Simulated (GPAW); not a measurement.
# Co2 Ru4 Co2 0001: which magnetic order is lowest, part 2 of 2

Does Co2 Ru4 Co2 0001 prefer parallel or opposed moments, or none?

GPAW 26.7.0; PBE; plane waves with GPAW's PAW setups, scalar-relativistic.

So far. Step 2 (Start 1: ferro ++++): After 52 cycles the largest moment stands at 1.85 μB.

## 3. Run 2 (antiferro ++--)

Another pattern of signs weighs the neighbour shells otherwise.

order2.py

```python
import json
import numpy as np
from ase import Atoms
from ase.parallel import paropen, parprint
from gpaw import GPAW

atoms = Atoms(['Co', 'Co', 'Ru', 'Ru', 'Ru', 'Ru', 'Co', 'Co'],
    cell=[[2.706, 0.0, 0.0],
         [-1.353, 2.343465, 0.0],
         [0.0, 0.0, 25.8297]],
    scaled_positions=[[0.0, 0.0, 0.232291],
         [0.333333, 0.666667, 0.300057],
         [0.0, 0.0, 0.375456],
         [0.333333, 0.666667, 0.458485],
         [0.0, 0.0, 0.541515],
         [0.333333, 0.666667, 0.624544],
         [0.0, 0.0, 0.699943],
         [0.333333, 0.666667, 0.767709]],
    pbc=True,
    magmoms=[1.8, 1.8, 0.0, 0.0, 0.0, 0.0, -1.8, -1.8])
atoms.calc = GPAW(mode={'name': 'pw', 'ecut': 450},
    xc='PBE',
    kpts={'size': (20, 20, 1), 'gamma': True},
    occupations={'name': 'fermi-dirac', 'width': 0.05},
    convergence={'density': 1e-05, 'energy': 1e-05},
    maxiter=250,
    mixer={'name': 'pulay', 'beta': 0.03, 'nmaxold': 8, 'weight': 100},
    symmetry={'tolerance': 1e-4},
    txt='order2.txt')
e = atoms.get_potential_energy(force_consistent=True)
res = {'free_energy': e, 'energy_sigma0': atoms.get_potential_energy(), 'fermi_energy': atoms.calc.get_fermi_level()}
res['moments'] = atoms.get_magnetic_moments().tolist()
res['total'] = atoms.get_magnetic_moment()
parprint('site moments (muB):', np.round(res['moments'], 3))
parprint(f"total moment: {res['total']:.3f} muB")
parprint(f'free energy: {e:.6f} eV')
atoms.calc.write('order2.gpw')
with paropen('results.json', 'w') as f:
    json.dump(res, f)
```

Run with:

```console
$ OMP_NUM_THREADS=1 mpirun -n 4 gpaw python order2.py > order2.log
```

Numbers of over 12 decimals in the logs are rounded to 6 here.

The log of the run:

```text
site moments (muB): [ 1.836  1.48  -0.032 -0.072  0.072  0.032 -1.48  -1.836]
total moment: 0.000 muB
free energy: -67.575489 eV

--- order2.txt ---
Input parameters:
  mode=PW(ecut=450),
  convergence={'density': 1e-05, 'energy': 1e-05},
  kpts=MonkhorstPack(size=(20, 20, 1), gamma=True),
  maxiter=250,
  mixer=Pulay(name='pulay', nmaxold=8, beta=0.03, weight=100, sigma=0.015, g_ss=None),
  occupations=Occupations(name='fermi-dirac', width=0.05),
  symmetry=Symmetry(tolerance=0.0001),
  xc=XC(name='PBE')

Diagonalizing LCAO Hamiltonian
Converting LCAO to pw mode

        Co

       Co
        Ru

       Ru
        Ru

       Ru
        Co

       Co

Atoms  # Å, Bohr magnetons
|   | symbol |         x |        y |         z |    initial magnetic moments |
|---|--------|-----------|----------|-----------|-----------------------------|
| 0 |     Co |  0.000000 | 0.000000 |  6.000007 | ( 0.0000,  0.0000,  1.8000) |
| 1 |     Co | -0.000001 | 1.562311 |  7.750382 | ( 0.0000,  0.0000,  1.8000) |
| 2 |     Ru |  0.000000 | 0.000000 |  9.697916 | ( 0.0000,  0.0000,  0.0000) |
| 3 |     Ru | -0.000001 | 1.562311 | 11.842530 | ( 0.0000,  0.0000,  0.0000) |
| 4 |     Ru |  0.000000 | 0.000000 | 13.987170 | ( 0.0000,  0.0000,  0.0000) |
| 5 |     Ru | -0.000001 | 1.562311 | 16.131784 | ( 0.0000,  0.0000,  0.0000) |
| 6 |     Co |  0.000000 | 0.000000 | 18.079318 | ( 0.0000,  0.0000, -1.8000) |
| 7 |     Co | -0.000001 | 1.562311 | 19.829693 | ( 0.0000,  0.0000, -1.8000) |

Unit cell  # Å
| periodic |         x |        y |         z |   lengths |     angles |
|----------|-----------|----------|-----------|-----------|------------|
|      yes |  2.706000 | 0.000000 |  0.000000 |  2.706000 |  90.000000 |
|      yes | -1.353000 | 2.343465 |  0.000000 |  2.706000 |  90.000000 |
|      yes |  0.000000 | 0.000000 | 25.829700 | 25.829700 | 119.999997 |

Number of symmetries: 6

BZ-sampling:
  Number of BZ points: 400
  Number of IBZ points: 44

  Monkhorst-Pack size: [20, 20, 1]
  Monkhorst-Pack shift: [0.025, 0.025, 0.0]

Plane wave coefficients: 3593
Cutoff: 450.000000 eV

Spin-components: 2 (collinear spins)
Bands:           64
Projectors:      48
Spin-degeneracy: 1
Datatype:        complex128

Parallelization:
  kpt:    4
  domain: 1
  band:   1

Density:
  Valence electrons: 100.0
  Components: 2
  Grid points: [ 14  14 128]
  Charge: 0.0  # |e|

Potential:
  Grid points: [ 14  14 128]

[... setups left out ...]
Reference energy: -644591.339554  # eV

eigensolver:
  PPCG
  Converge bands: occupied
  niter=2

density mixing:
  Pulay-Mixer
  Linear mixing parameters: 0.03
  Old densities: 8
  Fourier metric: weight=100, sigma=0.015

occupation numbers:
  Fermi-Dirac:
    width: 0.0500  # eV

poisson solver:
  ecut: 3600.000000  # eV

xc functional:
  name: PBE with 2 nearest neighbor stencil

convergence criteria:
- Maximum integral of absolute [dens]ity change: 1e-05 electrons / valence electron
- Maximum [total energy] change in last 3 cyles: 1e-05 eV / valence electron
- Maximum integral of absolute [eigenst]ate change: 4e-08 eV^2 / valence electron
maximum number of iterations: 250

SCF iterations
|iter     |      energy | eigst |  dens |  magmom |
|---------|-------------|-------|-------|---------|
|iter:   1|       0s |  -81.419784 | +0.31 |       |  +0.0000|
|iter:   2|       7s | -123.595073 | +0.18 | -0.64 |  -0.0000|
|iter:   3|      14s |  -71.482961 | -0.50 | -0.51 |  -0.0000|
|iter:   4|      22s |  -70.735611 | -1.96 | -1.01 |  -0.0001|
|iter:   5|      29s |  -69.519057 | -1.83 | -1.05 |  +0.0004|
|iter:   6|      37s |  -69.391354 | -2.37 | -1.14 |  -0.0022|
|iter:   7|      45s |  -67.978914 | -1.26 | -1.11 |  +0.0104|
|iter:   8|      52s |  -67.692066 | -2.07 | -1.36 |  +0.0105|
|iter:   9|      60s |  -67.655880 | -3.15 | -1.45 |  +0.0108|
|iter:  10|      67s |  -67.478302 | -1.95 | -1.47 |  +0.0129|
[... 32 iterations left out ...]
|iter:  43|     306s |  -67.547197c| -8.07c| -4.21 |  +0.0000|
|iter:  44|     310s |  -67.547197c| -8.14c| -4.28 |  +0.0000|
|iter:  45|     313s |  -67.547197c| -7.79c| -4.34 |  +0.0000|
|iter:  46|     317s |  -67.547196c| -8.31c| -4.45 |  +0.0000|
|iter:  47|     320s |  -67.547196c| -8.54c| -4.52 |  +0.0000|
|iter:  48|     324s |  -67.547196c| -8.05c| -4.51 |  +0.0000|
|iter:  49|     327s |  -67.547195c| -8.37c| -4.64 |  +0.0000|
|iter:  50|     331s |  -67.547195c| -8.32c| -4.74 |  +0.0000|
|iter:  51|     334s |  -67.547194c| -8.16c| -4.89 |  +0.0000|
|iter:  52|     338s |  -67.547194c| -8.48c| -5.12c|  +0.0000|

Converged in 52 steps
Energy contributions relative to reference atoms: (reference = -644591.339554)

Energy contributions:
  Kinetic:          23.006622
  Coulomb:         -32.085171
  Zero:              0.224798
  External:          0.000000
  Xc:              -58.665149
  Entropy:          -0.056589
  Spinorbit:         0.000000
  ----------------------------
  Free energy:     -67.575489
  Extrapolated:    -67.547194

dipole moment: (-27.252217, -22.982332, -0.000053)  # |e|*Ang

Total magnetic moment: (0.000000, 0.000000, 0.000006)

Local magnetic moments
|        x |        y |         z |
|----------|----------|-----------|
| 0.000000 | 0.000000 |  1.835900 |  # Co   0
| 0.000000 | 0.000000 |  1.479570 |  # Co   1
| 0.000000 | 0.000000 | -0.031956 |  # Ru   2
| 0.000000 | 0.000000 | -0.072034 |  # Ru   3
| 0.000000 | 0.000000 |  0.072027 |  # Ru   4
| 0.000000 | 0.000000 |  0.031964 |  # Ru   5
| 0.000000 | 0.000000 | -1.479566 |  # Co   6
| 0.000000 | 0.000000 | -1.835899 |  # Co   7

Fermi level: 5.558
Eigenvalues  # (at kpt = [-0.000, -0.000, 0.000])
| band index |      eig [eV] | occ [0-1] |      eig [eV] | occ [0-1] |
|------------|---------------|-----------|---------------|-----------|
|          0 |       -67.545 |     1.000 |       -67.545 |     1.000 |
|        ... |               |           |               |           |
|         47 |         4.628 |     1.000 |         4.628 |     1.000 |
|         48 |         4.628 |     1.000 |         4.628 |     1.000 |
|         49 |         4.920 |     1.000 |         4.920 |     1.000 |
|         50 |         4.920 |     1.000 |         4.920 |     1.000 |
|         51 |         5.303 |     0.994 |         5.303 |     0.994 |
|         52 |         5.370 |     0.977 |         5.370 |     0.977 |
|         53 |         5.441 |     0.911 |         5.441 |     0.911 |
|         54 |         5.441 |     0.911 |         5.441 |     0.911 |
|         55 |         5.965 |     0.000 |         5.965 |     0.000 |
|         56 |         5.965 |     0.000 |         5.965 |     0.000 |
|         57 |         6.376 |     0.000 |         6.376 |     0.000 |
|         58 |         6.376 |     0.000 |         6.376 |     0.000 |
|         59 |         6.561 |     0.000 |         6.561 |     0.000 |
|         60 |         6.561 |     0.000 |         6.561 |     0.000 |
|         61 |         6.601 |     0.000 |         6.601 |     0.000 |
|         62 |         6.721 |     0.000 |         6.721 |     0.000 |
|         63 |         6.721 |     0.000 |         6.721 |     0.000 |

No gap
No difference between direct/indirect transitions
```

Elapsed: 5.9 min, on 4 MPI ranks of Arm Neoverse V2, shared host; peak memory 1.2 GiB; 24 min of CPU time.

Spin moment in the augmentation sphere by atom:

```tsv
atom	spin moment in the augmentation sphere (μB)
Co1	1.84
Co2	1.48
Ru3	-0.03
Ru4	-0.07
Ru5	0.07
Ru6	0.03
Co7	-1.48
Co8	-1.84
```

Numbers from this step:

* magnetization: 0 μB
* final state: antiferromagnetic

It lies 5.63 meV a seeded atom under the first start, and its largest moment is 1.84 μB against 1.85 μB.

## 4. Order 3, typed as no spin polarisation

This run holds no moments, which gives a state to set the others against.

nospin.py is the script of step 3 with these lines changed:

```diff
@@ -18,4 +18,3 @@
          [0.333333, 0.666667, 0.767709]],
-    pbc=True,
-    magmoms=[1.8, 1.8, 0.0, 0.0, 0.0, 0.0, -1.8, -1.8])
+    pbc=True)
 atoms.calc = GPAW(mode={'name': 'pw', 'ecut': 450},
@@ -28,11 +27,7 @@
     symmetry={'tolerance': 1e-4},
-    txt='order2.txt')
+    txt='nospin.txt')
 e = atoms.get_potential_energy(force_consistent=True)
 res = {'free_energy': e, 'energy_sigma0': atoms.get_potential_energy(), 'fermi_energy': atoms.calc.get_fermi_level()}
-res['moments'] = atoms.get_magnetic_moments().tolist()
-res['total'] = atoms.get_magnetic_moment()
-parprint('site moments (muB):', np.round(res['moments'], 3))
-parprint(f"total moment: {res['total']:.3f} muB")
 parprint(f'free energy: {e:.6f} eV')
-atoms.calc.write('order2.gpw')
+atoms.calc.write('nospin.gpw')
 with paropen('results.json', 'w') as f:
```

Run with:

```console
$ OMP_NUM_THREADS=1 mpirun -n 4 gpaw python nospin.py > nospin.log
```

The log of the run:

```text
free energy: -66.437402 eV

--- nospin.txt ---
Input parameters:
  mode=PW(ecut=450),
  convergence={'density': 1e-05, 'energy': 1e-05},
  kpts=MonkhorstPack(size=(20, 20, 1), gamma=True),
  maxiter=250,
  mixer=Pulay(name='pulay', nmaxold=8, beta=0.03, weight=100, sigma=0.015, g_ss=None),
  occupations=Occupations(name='fermi-dirac', width=0.05),
  symmetry=Symmetry(tolerance=0.0001),
  xc=XC(name='PBE')

[...]
|        ... |               |           |
|         45 |         4.268 |     2.000 |
|         46 |         4.369 |     2.000 |
|         47 |         4.422 |     2.000 |
|         48 |         4.533 |     2.000 |
[...]
|         58 |         5.739 |     0.001 |
|         59 |         6.209 |     0.000 |
|         60 |         6.209 |     0.000 |
|        ... |               |           |
|         63 |         6.586 |     0.000 |

No gap
No difference between direct/indirect transitions

[key lines of the parts left out:]
Free energy:     -66.437402
Converged in 46 steps
dipole moment: (-27.226133, -23.005217, -0.000061)  # |e|*Ang
Fermi level: 5.325
```

It took 2.6 min on 4 MPI ranks; peak memory 1 GiB; 10 min of CPU time.

This step gave:

| Property | Result |
| --- | --- |
| final state | non-magnetic (no spin polarisation) |

It lies 279 meV a seeded atom over the first start.

## 5. The states side by side

These are free energies at a smearing of 0.05 eV, so its entropy term is in the differences. They are divided by the number of seeded atoms, so that cells of unlike size compare.

Orders:

```tsv
start	final state	typed order kept	energy over the lowest (meV a seeded atom)	largest site moment (μB)	net moment (μB a primitive cell)	mesh matched	CPU time (s)
ferro ++++	ferromagnetic	yes	5.634	1.851	6.432	yes	1295
antiferro ++--	antiferromagnetic	yes	0	1.836	0	yes	1415
no spin polarisation	non-magnetic	-	284.5	0	0	yes	629.2
```

## 6. Summary of results

```yaml
lowest_state_found: antiferromagnetic (typed antiferro ++--)
largest_site_moment: 1.84 μB
next_state: ferromagnetic, 5.63 meV a seeded atom higher
energy_gained_by_spin_polarisation: 285 meV a seeded atom
```

The lowest state found is antiferromagnetic, reached from the start antiferro ++--, with moments up to 1.84 μB. The next state costs 5.6 meV a seeded atom. Only 3 starts are shown; other collinear patterns, canted and longer-period orders are not.

[Logs and program files are shortened in this print: banners, set-up blocks, solver, clock and traceback lines can be left out without a mark of their own.]

[Logs are printed without paths, hosts, clocks, repeated set-up lines and the standing remarks that a program may print on its own settings, such as how far it seeks lower states.]

[Hosts, paths, dates, database ids (printed as entryN), source tags and the programs' standing remarks are cut or masked in the printed files.]

[Where a cell is said to come from a database of computed structures, the database is the Materials Project.]
